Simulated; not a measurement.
# SnO (model cell, started as wurtzite): a soft mode frozen in

Which phase does SnO (model cell, started as wurtzite) fall into along its unstable mode, and how much energy does it gain?

Program: an electronic-structure code. Level of theory: DFT PBEsol, scalar-relativistic, plane waves, PAW. Results are calculated unless marked as measured.

Most raw output is cut from this account.

The structure was built from a prototype and need not be the compound's stable phase.

**1. The structure**

It takes space group P6_3mc (No. 186, hexagonal). The conventional cell has a = 4.087 Å, b = 4.087 Å, c = 5.390 Å, α = 90.00°, β = 90.00°, γ = 120.00°. Nearest to Sn lie 4 O at 2.20 to 2.41 Å. Nearest to O lie 4 Sn at 2.20 to 2.41 Å. Farther neighbours and most contacts between anions are not listed.

**2. Phonons on a q mesh**

The cell comes from relaxations at this level that are not shown. Stability and thermal properties need the whole zone. Linear response on a 3×3×2 q mesh gives force constants as far as a supercell of that size would, and the tensors from the zone-centre run are typed in so that the long-range dipole term is interpolated apart.

input.yaml

```yaml
crystal:
  lattice:
    - [4.0871304594, 3.0745e-06, 0.0]
    - [-2.0435678923, 3.5395572692, 0.0]
    - [0.0, 0.0, 5.3898076816]
  atoms:
    - { symbol: Sn, position: [0.3333333333, 0.6666666667, -0.0163155363] }
    - { symbol: Sn, position: [0.6666666667, 0.3333333333, 0.4836844637] }
    - { symbol: O, position: [0.3333333333, 0.6666666667, 0.3913155363] }
    - { symbol: O, position: [0.6666666667, 0.3333333333, 0.8913155363] }
kpoints:
  mp_grid: { grid: [9, 9, 4] }
hamiltonian:
  xc: pbesol
scf:
  occupations: { method: fixed }
output:
  eigenvalues: true
phonons:
  method: dfpt
  qmesh: [3, 3, 2]
  temperatures: { t_max: 1000, t_step: 50 }
  qpath:
    path:
      - [[0.0, 0.0, 0.0], [0.5, 0.0, 0.0], [0.33333333, 0.33333333, 0.0], [0.0, 0.0, 0.0], [0.0, 0.0, 0.5], [0.5, 0.0, 0.5], [0.33333333, 0.33333333, 0.5], [0.0, 0.0, 0.5]]
      - [[0.5, 0.0, 0.5], [0.5, 0.0, 0.0]]
      - [[0.33333333, 0.33333333, 0.5], [0.33333333, 0.33333333, 0.0]]
    npoints: 10
  non_analytic_term:
    high_frequency_dielectric_tensor: [[11.383, 0.0, 0.0], [0.0, 11.383, 0.0], [0.0, 0.0, 11.5037]]
    born_effective_charges:
      - { species: Sn, tensor: [[2.3925, 0.0, 0.0], [0.0, 2.3925, 0.0], [0.0, 0.0, 3.1914]] }
      - { species: Sn, tensor: [[2.3925, 0.0, 0.0], [0.0, 2.3925, 0.0], [0.0, 0.0, 3.1914]] }
      - { species: O, tensor: [[-2.3925, 0.0, 0.0], [0.0, -2.3925, 0.0], [0.0, 0.0, -3.1914]] }
      - { species: O, tensor: [[-2.3925, 0.0, 0.0], [0.0, -2.3925, 0.0], [0.0, 0.0, -3.1914]] }
    source: "zone-centre run at this cell"
```

Started as:

```sh
> dft run input.yaml --threads 4 --pin off --max-ram 7168MiB --backend cpu --events-out ev --progress --plain --runs-dir out
```

It took 6.4 min on 4 threads of Arm Neoverse V2, shared host; peak memory 1.8 GiB; 25 min of CPU time.

A gap read on the k-mesh alone can miss the band edges.

Numbers from this step:

| Property | Result |
| --- | --- |
| gap on the k-mesh | 1.135 eV |
| volume per atom | 19.49 Å³ |
| sum-rule residual before enforcement | 1.45e-5 eV/Å² |
| lowest frequency on the path | -286.6 cm⁻¹ |
| point group | 6mm |
| highest frequency on the path or at a solved wavevector | 390.5 cm⁻¹ |
| highest optical mode at the zone centre (no LO-TO term) | 270.7 cm⁻¹ |
| lowest optical zone-centre mode | 40.48 cm⁻¹ |
| lowest mode on the q mesh (acoustic modes at Γ apart) | -286.6 cm⁻¹ |

Frequencies (cm⁻¹) solved at each irreducible wavevector; negative means imaginary. Frequencies by wavevector, by row:

```csv
q in reciprocal lattice units,star,mode 1,mode 2,mode 3,mode 4,mode 10,mode 11,mode 12
0 0 0,1,0,0,0,40.5,204,249.2,270.7
0 0 -0.5,1,35.7,35.7,35.7,35.7,161.5,354.7,354.7
0 0.3333 0,6,-203.6,-138.9,-44.3,39.5,225.3,244.3,264.8
0 0.3333 -0.5,6,-135.5,-135.5,63.1,63.1,160.3,337.6,337.6
0.3333 0.3333 0,2,-286.6,-158.6,-38.6,-38.6,188.7,261.5,261.5
0.3333 0.3333 -0.5,2,-231.1,-231.1,65.7,65.7,204.1,332.6,332.6
```

Interpolated from a 3×3×2 q mesh, with the LO-TO term (at Γ the limit along the path; where Γ stands inside the path, tables give the limit on arrival). Phonon branches along the path, in cm⁻¹:

```csv
point,branch 1,branch 2,branch 3,branch 4,branch 9,branch 10,branch 11,branch 12
Γ,0,0,0,40,204,249,271,294
halfway,-163,-105,-24,31,156,234,252,269
M,-238,-165,-72,48,150,218,244,259
halfway,-267,-125,-117,44,161,216,252,260
K,-287,-159,-39,-39,189,189,262,262
halfway,-190,-117,-20,34,149,240,244,266
Γ,0,0,0,40,204,249,271,294
halfway,20,20,42,42,193,193,290,386
A,36,36,36,36,162,162,355,355
halfway,-90,-90,55,55,161,161,341,341
L,-174,-174,72,72,163,163,336,336
halfway,-207,-207,68,68,187,187,334,334
H,-231,-231,66,66,204,204,333,333
halfway,-126,-126,60,60,169,169,339,339
A,36,36,36,36,162,162,355,355
jump to L,-174,-174,72,72,163,163,336,336
halfway,-222,-109,-91,66,156,196,295,297
M,-238,-165,-72,48,150,218,244,259
jump to H,-231,-231,66,66,204,204,333,333
halfway,-272,-183,64,64,200,200,294,294
K,-287,-159,-39,-39,189,189,262,262
```

Symmetry leaves 6 wavevectors to solve. The lowest mode among them, the acoustic zeros apart, lies at q = (0.333, 0.333, 0) and is imaginary, 286.6i cm⁻¹, so the energy falls along it.

**3. The mode frozen in, largest atomic shift 0 Å**

The mode followed lies at q = (0.333, 0.333, 0) with frequency 286.6i cm⁻¹, the softest among the wavevectors solved. At small amplitude the distorted cell has space group no. 185 by a symmetry search on the positions. The undistorted cell that holds it gives the zero of energy on the same k mesh.

System of this step: SnO (model cell, started as wurtzite). Symmetry: P6_3mc, No. 186, hexagonal system. Conventional cell: a = 4.087 Å, b = 4.087 Å, c = 5.390 Å, α = 90.00°, β = 90.00°, γ = 120.00°. Nearest to Sn lie 4 O at 2.20 to 2.41 Å. Nearest to O lie 4 Sn at 2.20 to 2.41 Å. Farther neighbours and most contacts between anions are not listed.

input.yaml

```yaml
crystal:
  lattice:
    - [0.0, 0.0, 5.3898076816]
    - [6.1306930265, 3.5395634182, 0.0]
    - [-5.3252e-06, 7.0791176129, 0.0]
  atoms:
    - { symbol: Sn, position: [0.9836844637, 1.0, 0.3333333333] }
    - { symbol: Sn, position: [0.9836844637, 0.3333333333, 0.6666666667] }
    - { symbol: Sn, position: [0.9836844637, 0.6666666667, 1.0] }
    - { symbol: Sn, position: [0.4836844637, 0.3333333333, 1.0] }
    - { symbol: Sn, position: [0.4836844637, 0.6666666667, 0.3333333333] }
    - { symbol: Sn, position: [0.4836844637, 0.0, 0.6666666667] }
    - { symbol: O, position: [0.3913155363, 1.0, 0.3333333333] }
    - { symbol: O, position: [0.3913155363, 0.3333333333, 0.6666666667] }
    - { symbol: O, position: [0.3913155363, 0.6666666667, 1.0] }
    - { symbol: O, position: [0.8913155363, 0.3333333333, 1.0] }
    - { symbol: O, position: [0.8913155363, 0.6666666667, 0.3333333333] }
    - { symbol: O, position: [0.8913155363, 0.0, 0.6666666667] }
kpoints:
  mp_grid: { grid: [6, 6, 6] }
hamiltonian:
  xc: pbesol
scf:
  occupations: { method: gaussian, width: 0.02 }
output:
  forces: true
  stress: true
  eigenvalues: true
```

The job ended after 8.7 s (4 threads; peak memory 0.89 GiB; 34 s of CPU time).

This step gave:

```
pressure                         : 0.04252 GPa
gap on the k-mesh                : 1.037 eV
energy from the undistorted cell : 0 meV/atom
```

At this level the gap is 1.04 eV on the k-mesh of the self-consistent run, which can miss the band edges.

**4. The mode frozen in, largest atomic shift 0.32 Å**

The atoms are moved along the unstable eigenvector, the largest shift by 0.32 Å, with the cell fixed.

input.yaml

```yaml
crystal:
  lattice:
    - [0.0, 0.0, 5.3898076816]
    - [6.1306930265, 3.5395634182, 0.0]
    - [-5.3252e-06, 7.0791176129, 0.0]
  atoms:
    - { symbol: Sn, position: [0.9836844616, 0.999163411, 0.3333333357] }
    - { symbol: Sn, position: [0.9836844616, 0.333333331, 0.6675032556] }
    - { symbol: Sn, position: [0.9836844679, 0.6675032276, 0.9991634087] }
    - { symbol: Sn, position: [0.4836844616, 0.3333333357, 0.999163411] }
    - { symbol: Sn, position: [0.4836844616, 0.6675032556, 0.333333331] }
    - { symbol: Sn, position: [0.4836844679, -0.0008365609, 0.667503258] }
    - { symbol: O, position: [0.3913156603, 0.9547967316, 0.3333342586] }
    - { symbol: O, position: [0.3913156603, 0.333332408, 0.7118699351] }
    - { symbol: O, position: [0.3913152882, 0.7118692206, 0.9547958063] }
    - { symbol: O, position: [0.8913156603, 0.3333342586, 0.9547967316] }
    - { symbol: O, position: [0.8913156603, 0.7118699351, 0.333332408] }
    - { symbol: O, position: [0.8913152882, -0.0452025539, 0.7118708604] }
kpoints:
  mp_grid: { grid: [6, 6, 6] }
hamiltonian:
  xc: pbesol
scf:
  occupations: { method: gaussian, width: 0.02 }
output:
  forces: true
  stress: true
  eigenvalues: true
```

Run time: 8.5 s. Hardware: 4 threads; peak memory 0.9 GiB; 33 s of CPU time.

Numbers from this step:

* pressure: 1.185 GPa
* gap on the k-mesh: 1.478 eV
* energy from the undistorted cell: -73.51 meV/atom

The energy, extrapolated to zero smearing, is -73.51 meV/atom against the undistorted cell.

The run ends at a pressure of 1.18 GPa, with forces up to 0.75 eV/Å.

**5. Energy along the mode, all amplitudes (two of the runs are shown above)**

An imaginary frequency means negative curvature, so the energy should fall and then rise again as anharmonic terms take over.

Numbers from this step:

```yaml
depth_at_the_lowest_point_sampled: 73.51 meV/atom
largest_atomic_shift_at_that_point: 0.32 Å
```

Energy from the parent against largest shift of an atom, one sign:

```csv
"largest shift of an atom, one sign (Å)",energy from the parent (meV/atom)
0.000,0
0.040,-1.93
0.080,-7.51
0.140,-21.6
0.220,-46.4
0.320,-73.5
0.450,-60.3
0.600,130
```

Displacement at unit largest shift by atom:

```csv
atom,x (Å),y (Å),z (Å),size
Sn1,-0.02,-0.01,0.00,0.02
Sn2,0.00,0.02,0.00,0.02
Sn3,0.02,-0.01,0.00,0.02
Sn4,0.00,-0.02,0.00,0.02
Sn5,0.02,0.01,0.00,0.02
Sn6,-0.02,0.01,0.00,0.02
O7,-0.87,-0.50,0.00,1.00
O8,0.00,1.00,0.00,1.00
O9,0.87,-0.50,0.00,1.00
O10,0.00,-1.00,0.00,1.00
O11,0.87,0.50,0.00,1.00
O12,-0.87,0.50,0.00,1.00
```

The lowest of the steps tried is at 0.32 Å, 73.5 meV/atom below the parent; the bottom of the well need not coincide with a step.

**6. Relaxing from the distorted cell**

Starting from the lowest point found, all atoms and the cell are let go, so that strain and other modes of the same symmetry can join in.

input.yaml: that of step 4 with these lines changed.

```diff
@@ -23,3 +23,3 @@
 scf:
-  occupations: { method: gaussian, width: 0.02 }
+  occupations: { method: fixed }
 output:
@@ -28 +28,6 @@
   eigenvalues: true
+relax:
+  adjacent_minimum: "off"
+  f_tol: 0.002
+  max_steps: 120
+  cell: { stress_tol: 0.03 }
```

Run time: 2.1 min. Hardware: 4 threads; peak memory 0.96 GiB.

Step by step:

```csv
step,energy less that of the first step (eV),largest force component (eV/Å),pressure (GPa),volume (Å³)
1,0.0000,0.7119,1.18,233.92
2,-0.5696,0.7265,-4.60,234.30
3,-0.7859,0.2744,-0.64,224.83
4,-0.8696,0.2122,0.08,222.94
5,-0.9480,0.0575,0.04,228.56
6,-0.9440,0.1417,-0.66,229.16
7,-0.9520,0.0122,0.00,228.18
8,-0.9523,0.0005,0.00,228.09
9*,-0.9392,0.0002,-0.08,228.09
10,-0.9409,0.0208,0.10,227.47
11,-0.9407,0.0007,0.00,227.57
12*,-0.9394,0.0007,0.00,227.57
```

Relaxation steps marked * repeat the geometry before them on a plane-wave basis chosen anew for their cell, so energy and pressure can jump there. Relaxation step 6 was tried and not accepted.

Forces are held to the 12 operations that the run works with; a distortion that breaks them can't arise in this run.

```csv
cell as run,before,after,change
a (Å),5.390,5.381,-0.2 %
b (Å),7.079,6.988,-1.3 %
c (Å),7.079,6.988,-1.3 %
volume (Å³/atom),19.49,18.96,-2.7 %
```

The atoms that moved most (Å, as changes of fractional coordinates times the final cell):

```csv
atom,dx,dy,dz,length
O10,0.000,-0.248,-0.104,0.269
O8,0.000,0.248,-0.104,0.269
O11,0.214,0.124,-0.104,0.269
O7,-0.214,-0.124,-0.104,0.269
O12,-0.214,0.124,-0.104,0.269
O9,0.214,-0.124,-0.104,0.269
Sn1,0.157,0.091,0.104,0.209
Sn2,0.000,-0.182,0.104,0.209
```

The relaxed structure:

```xyz
12
Lattice="0.0000 0.0000 5.3806 6.0521 3.4942 0.0000 0.0000 6.9884 0.0000" Properties=species:S:1:pos:R:3 pbc="T T T"
Sn    6.2044    5.9116    5.3969
Sn    2.0174    5.6478    5.3969
Sn    3.8824    9.4058    5.3969
Sn    2.0174    8.3290    2.7066
Sn    3.8824    4.5710    2.7066
Sn    0.1523    4.5710    2.7066
O     5.5641    5.5419    2.0014
O     2.0174    6.3872    2.0014
O     4.5228    9.0361    2.0014
O     2.0174    7.5896    4.6917
O     4.5228    4.9407    4.6917
O    -0.4880    4.9407    4.6917
```

This step gave:

```yaml
pressure: -0.003571 GPa
gap_on_the_k_mesh: 0.8926 eV
volume_per_atom: 18.96 Å³
```

The distorted start has space group P6_3cm; the relaxation ends in P6_3cm.

**7. What came out**

- unstable mode of the parent: q = (0.333, 0.333, 0), 287i cm⁻¹
- depth at the lowest point sampled: 73.5 meV/atom
- largest atomic shift at that point: 0.32 Å
- space group reached (within 0.01 Å): P6_3cm
- energy gained over the parent (first relaxation, on the mesh of the frozen mode): 152 meV/atom
- volume per atom, phase reached: 19.0 Å³
- gap on the k-mesh, phase reached: 0.893 eV

**Reading.** Along this mode the structure falls into P6_3cm, 152 meV/atom below the parent. At the parent's cell the well is 73.51 meV/atom deep on the steps tried, with its lowest point at a shift of 0.32 Å. Relaxing atoms and cell changes the gain by +78.28 meV/atom against the lowest step (energies at zero smearing). The modes of the phase reached were not computed on this path. Each path keeps the symmetry of its pattern, so a lower phase may lie along a pattern not tried. The program warns that the interpolation holds no quadrupole term, so branches close to Γ can be off in this crystal. Spin-orbit coupling is left out, which can matter for the heavy elements here. The starting cell was built on a prototype and not taken from a measurement, so the phase need not exist.

[Logs are printed without paths, hosts, clocks, repeated set-up lines and the standing remarks that a program may print on its own settings, such as how far it seeks lower states.]

[Hosts, paths, dates, database ids (printed as entryN), source tags and the programs' standing remarks are cut or masked in the printed files.]
